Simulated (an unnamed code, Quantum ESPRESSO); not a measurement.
# Gate doping of 1T-SiS2, 1 layer, part 7 of 8

Wanted: induced charge and band edges of 1T-SiS2, 1 layer beside a charged plate.

Quantum ESPRESSO 7.5; plane-wave DFT, PBEsol, GBRV ultrasoft pseudopotentials; geometry by the unnamed code with PAW datasets.

So far. Step 21 (Projections on atomic orbitals): The atomic orbitals miss 1.5 % of the occupied states; for empty states the projections can miss much more. Step 21 (Projections on atomic orbitals): On so few k points the sharp peaks and dips of the DOS are largely sampling.

## Step 22: SCF with pw.x, with K_POINTS = [4, 4, 1] and nosym = True

A sensitivity test on the input.

The input, g1.w0.in:

```
&control
  prefix = 'g1.w0'
  outdir = './out'
  pseudo_dir = './pseudo'
  calculation = 'scf'
  tprnfor = .true.
  tefield = .true.
  dipfield = .true.
  gate = .true.
/
&system
  ibrav = 0
  nat = 3
  ntyp = 2
  ecutwfc = 40
  ecutrho = 200
  occupations = 'smearing'
  smearing = 'fd'
  degauss = 0.004
  edir = 3
  emaxpos = 0.231812
  eopreg = 0.01
  eamp = 0.0
  zgate = 0.243812
  block = .true.
  block_1 = 0.159739
  block_2 = 0.327885
  block_height = 2.0
  tot_charge = 0.0189
  nbnd = 14
  nosym = .true.
/
&electrons
  conv_thr = 1e-07
  mixing_beta = 0.4
  electron_maxstep = 120
  mixing_mode = 'local-TF'
/
ATOMIC_SPECIES
  S   32.0600  s_pbesol_v1.4.uspp.F.UPF
  Si  28.0850  si_pbesol_v1.uspp.F.UPF
CELL_PARAMETERS angstrom
  3.30065153372864 0.00000000000000 0.00000000000000
  -1.65032576686432 2.85844807724907 -0.00000000000000
  0.00000000000000 -0.00000000000000 23.78885438200000
ATOMIC_POSITIONS crystal
  S   0.666666666667 0.333333333333 0.444353606636
  Si  0.000000000000 -0.000000000000 0.499999936288
  S   0.333333333333 0.666666666667 0.555646457076
K_POINTS automatic
  4 4 1 0 0 0
```

Command:

```
$ OMP_NUM_THREADS=1 mpirun -n 4 pw.x -nk 1 -in g1.w0.in > g1.w0.out
```

The log of the run:

```text
[banner, memory and clock lines left out]
Program PWSCF v.7.5 starts
[citation notice left out]

[...]
bravais-lattice index     =            0
     lattice parameter (alat)  =       6.2373  a.u.
     unit-cell volume          =    1514.6075 (a.u.)^3
     number of atoms/cell      =            3
     number of atomic types    =            2
     number of electrons       =        15.98
     number of Kohn-Sham states=           14
     kinetic-energy cutoff     =      40.0000  Ry
     charge density cutoff     =     200.0000  Ry
     scf convergence threshold =      1.0E-07
     mixing beta               =       0.4000
     number of iterations used =            8  local-TF  mixing
     Exchange-correlation= SLA  PW   PSX  PSC
                           (   1   4  10   8   0   0   0)

[...]
PseudoPot. # 1 for S  read from file:
     ./pseudo/s_pbesol_v1.4.uspp.F.UPF
     Pseudo is Ultrasoft + core correction, Zval =  6.0
     Generated by new atomic code, or converted to UPF format
     Using radial grid of  907 points,  6 beta functions with:
                l(1) =   0
                l(2) =   0
                l(3) =   1
                l(4) =   1
                l(5) =   2
                l(6) =   2
     Q(r) pseudized with  8 coefficients,  rinner =    1.300   1.300   1.300
                                                       1.300   1.300

     PseudoPot. # 2 for Si read from file:
     ./pseudo/si_pbesol_v1.uspp.F.UPF
     Pseudo is Ultrasoft + core correction, Zval =  4.0
     Generated by new atomic code, or converted to UPF format
     Using radial grid of  899 points,  6 beta functions with:
                l(1) =   0
                l(2) =   0
                l(3) =   1
                l(4) =   1
                l(5) =   2
                l(6) =   2
     Q(r) pseudized with  8 coefficients,  rinner =    0.900   0.900   0.900
                                                       0.900   0.900

     atomic species   valence    mass     pseudopotential
     S                 6.00    32.06000     S ( 1.00)
     Si                4.00    28.08500     Si( 1.00)

     No symmetry found

[...]
number of k points=    10  Fermi-Dirac smearing, width (Ry)=  0.0040
[...]
Dense  grid:    72113 G-vectors     FFT dimensions: (  30,  30, 216)

     Smooth grid:    51925 G-vectors     FFT dimensions: (  25,  25, 192)

     Adding charged plate to compensate the charge of the system - add_gatefield
     see PRB 89, 245406 (2014), works only for 2D systems perpendicular to z
                                i.e. 3rd lattice vector is (0,0,c)

        prefactor of the potential in [Ha a.u.]:     0.003525
               position of the gate within cell:     0.24381
         ion-gate + gate-gate contribution to the total energy:     0.955403
                         gate-gate contribution:     0.000499

        Adding potential to prevent charge spilling into region of the gate
        Potential is linearly increased and decreased within the first/last eopreg of block_size
        block_size =  0.16815 in units of unit cell length
        block_height =  2.00000 in Ry

     Initial potential from superposition of free atoms

     starting charge      15.9993, renormalised to      15.9811

     negative rho (up, down):  5.012E-04 0.000E+00

     Adding external electric field

     Computed dipole along edir(3) :
        Dipole                0.2176 Ry au,          0.5532 Debye
        Dipole field          0.0018 Ry au,

        Potential amp.       -0.1607 Ry
        Total length         44.5049 bohr

     Starting wfcs are   12 randomized atomic wfcs +    2 random wfcs

     Self-consistent Calculation

     iteration #  1     ecut=    40.00 Ry     beta= 0.40
     Davidson diagonalization with overlap
     ethr =  1.00E-02,  avg # of iterations =  7.7

     Threshold (ethr) on eigenvalues was too large:
     Diagonalizing with lowered threshold

     Davidson diagonalization with overlap
     ethr =  4.93E-04,  avg # of iterations =  1.7

     negative rho (up, down):  1.151E-04 0.000E+00

     Adding external electric field

     Computed dipole along edir(3) :
        Dipole                0.1870 Ry au,          0.4753 Debye
        Dipole field          0.0016 Ry au,

        Potential amp.       -0.1381 Ry
        Total length         44.5049 bohr

     total energy              =     -56.86488877 Ry
     estimated scf accuracy    <       0.08176089 Ry

     iteration #  2     ecut=    40.00 Ry     beta= 0.40
[...]
negative rho (up, down):  1.514E-06 0.000E+00

[...]
Dipole                0.0983 Ry au,          0.2498 Debye
[...]
total energy              =     -56.85010579 Ry
     estimated scf accuracy    <       0.04242503 Ry

     iteration #  3     ecut=    40.00 Ry     beta= 0.40
[...]
negative rho (up, down):  4.103E-07 0.000E+00

[...]
Dipole                0.0594 Ry au,          0.1509 Debye
[...]
total energy              =     -56.85527851 Ry
     estimated scf accuracy    <       0.00401360 Ry

     iteration #  4     ecut=    40.00 Ry     beta= 0.40
[...]
negative rho (up, down):  1.470E-07 0.000E+00

[...]
Dipole                0.0168 Ry au,          0.0427 Debye
[...]
total energy              =     -56.85558222 Ry
     estimated scf accuracy    <       0.00157539 Ry

     iteration #  5     ecut=    40.00 Ry     beta= 0.40
[...]
negative rho (up, down):  1.432E-07 0.000E+00

[...]
Dipole                0.0156 Ry au,          0.0397 Debye
[...]
total energy              =     -56.85572204 Ry
     estimated scf accuracy    <       0.00082767 Ry

     iteration #  6     ecut=    40.00 Ry     beta= 0.40
[...]
negative rho (up, down):  1.155E-07 0.000E+00

[...]
Dipole                0.0013 Ry au,          0.0032 Debye
[...]
total energy              =     -56.85572202 Ry
     estimated scf accuracy    <       0.00078970 Ry

[...]
iteration # 13     ecut=    40.00 Ry     beta= 0.40
[...]
negative rho (up, down):  6.141E-04 0.000E+00

[...]
Dipole                0.1274 Ry au,          0.3237 Debye
[...]
total energy              =     -56.85542648 Ry
     estimated scf accuracy    <       0.00000391 Ry

     iteration # 14     ecut=    40.00 Ry     beta= 0.40
[...]
negative rho (up, down):  5.486E-04 0.000E+00

[...]
Dipole                0.1278 Ry au,          0.3249 Debye
[...]
total energy              =     -56.85542592 Ry
     estimated scf accuracy    <       0.00000248 Ry

     iteration # 15     ecut=    40.00 Ry     beta= 0.40
[...]
negative rho (up, down):  5.652E-04 0.000E+00

[...]
Dipole                0.1279 Ry au,          0.3250 Debye
[...]
total energy              =     -56.85542650 Ry
     estimated scf accuracy    <       0.00000032 Ry

     iteration # 16     ecut=    40.00 Ry     beta= 0.40
[...]
negative rho (up, down):  5.597E-04 0.000E+00

[...]
Dipole                0.1276 Ry au,          0.3242 Debye
[...]
End of self-consistent calculation

          k = 0.0000 0.0000 0.0000 (  6499 PWs)   bands (ev):

   -18.7211 -16.1104  -8.9199  -4.6047  -3.9579  -3.9579  -3.8908  -3.8908
     0.2935   0.9043   1.6254   1.6254   2.4163   2.9055

          k = 0.0000 0.2887 0.0000 (  6489 PWs)   bands (ev):

   -17.8178 -15.5387  -9.0956  -7.7776  -6.0004  -5.6918  -4.3502  -3.6802
    -0.7442   2.0091   2.6738   2.9826   3.5465   3.9675

[...]
the Fermi energy is    -3.4807 ev

!    total energy              =     -56.85542651 Ry
     estimated scf accuracy    <       0.00000009 Ry
     smearing contrib. (-TS)   =      -0.00035724 Ry
     internal energy E=F+TS    =     -56.85506928 Ry

     The total energy is F=E-TS. E is the sum of the following terms:
     one-electron contribution =    -466.10928399 Ry
     hartree contribution      =     235.49269624 Ry
     xc contribution           =     -21.09862785 Ry
     ewald contribution        =     193.90460784 Ry
     electric field correction =       0.00013499 Ry
     gate field correction     =       0.95540349 Ry

     convergence has been achieved in  16 iterations

     negative rho (up, down):  5.597E-04 0.000E+00

     Forces acting on atoms (cartesian axes, Ry/au):

     atom    1 type  1   force =    -0.00000025    0.00000009    0.01296989
     atom    2 type  2   force =    -0.00000090   -0.00000022   -0.00213697
     atom    3 type  1   force =     0.00000115    0.00000013   -0.01083292

     Total force =     0.017033     Total SCF correction =     0.000708

[...]
```

The changed values were drawn from a wide range, not chosen for quality; the comparison shows what they did here together.

The Fermi energy comes to -3.481 eV against -3.466 eV, on pw.x's own zeros, which move with the slab's dipole; no bands were compared.

[end of part 7 of 8]

[Logs are printed without paths, hosts, clocks, repeated set-up lines and the standing remarks that a program may print on its own settings, such as how far it seeks lower states.]

[Hosts, paths, dates, database ids (printed as entryN), source tags and the programs' standing remarks are cut or masked in the printed files.]

[Maps of the electrostatic potential energy from the unnamed code leave out the sawtooth potential of an applied field or a dipole correction, so their vacuum need not be flat; planar profiles and work functions include it.]
